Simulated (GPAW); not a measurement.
Computed results, one entry a study.

### Settings that the conductance of a Sn chain with one bond drawn out by 1.4 Å needs

The cell holds 10 atoms: 10 Sn. Cell: a = 9.000 Å, b = 9.000 Å, c = 28.900 Å, α = 90.0°, β = 90.0°, γ = 90.0°. Regions: left lead, 5 atoms (5 Sn); right lead, 5 atoms (5 Sn). Vacuum lies along a and b. The structure is stacked along c, and the current runs across the ab planes.

```xyz
10
Lattice="9.0000 0.0000 0.0000 0.0000 9.0000 0.0000 0.0000 0.0000 28.9000" Properties=species:S:1:pos:R:3
Sn    4.5000    4.5000    1.3750
Sn    4.5000    4.5000    4.1250
Sn    4.5000    4.5000    6.8750
Sn    4.5000    4.5000    9.6250
Sn    4.5000    4.5000   12.3750
Sn    4.5000    4.5000   16.5250
Sn    4.5000    4.5000   19.2750
Sn    4.5000    4.5000   22.0250
Sn    4.5000    4.5000   24.7750
Sn    4.5000    4.5000   27.5250
```

```
method                                                                     : GPAW LCAO, PAW setups; Landauer transmission from Green's functions with principal layers (ASE), zero bias (and 1 further level or step)
program                                                                    : GPAW 26.7.0
settings of one run                                                        : szp(dzp) basis, LDA, grid spacing 0.2 Å, smearing width 0.1 eV, energies (-2, 2, 0.05) eV, broadening 0.0001 eV, 1×1×3 SCF mesh, 14 k-points along the leads, period 8.25 Å, temperature 200 K, bias (0.1, 0.2, 0.5, 1, 1.5, 2) V, stretch 1.4 Å
cost                                                                       : 17 runs, 7.3 min in all on 2 threads of Intel Xeon 6975P-C (Granite Rapids), shared host (the runs of this entry)
notes                                                                      : The geometry was built from estimated bond lengths and not relaxed, so the numbers describe this model structure. Spin-orbit coupling is left out, which matters for the heavy atoms here. The currents use the zero-bias T(E) throughout, which holds only while the bias is small against the distance to the nearest feature.
conductance at the base settings                                           : 0.793 G₀
range over the k-points along the lead (2 to 30)                           : 0.727 to 0.801 G₀
range over the lead periods between scatterer and principal layer (0 to 6) : 0.747 to 0.820 G₀
range over the width of the vacuum box (5 to 13 Å)                         : 0.784 to 0.804 G₀
range over the periods in a principal layer (1 to 4)                       : 0.755 to 0.793 G₀
```

At the base settings the conductance, averaged at 200 K, is 0.793 G₀. In the k-points along the lead, 4 already gives the conductance within 3 % of the finest value tried; currents at finite bias may need more.

[Logs are printed without paths, hosts, clocks, repeated set-up lines and the standing remarks that a program may print on its own settings, such as how far it seeks lower states.]

[Hosts, paths, dates, database ids (printed as entryN), source tags and the programs' standing remarks are cut or masked in the printed files.]
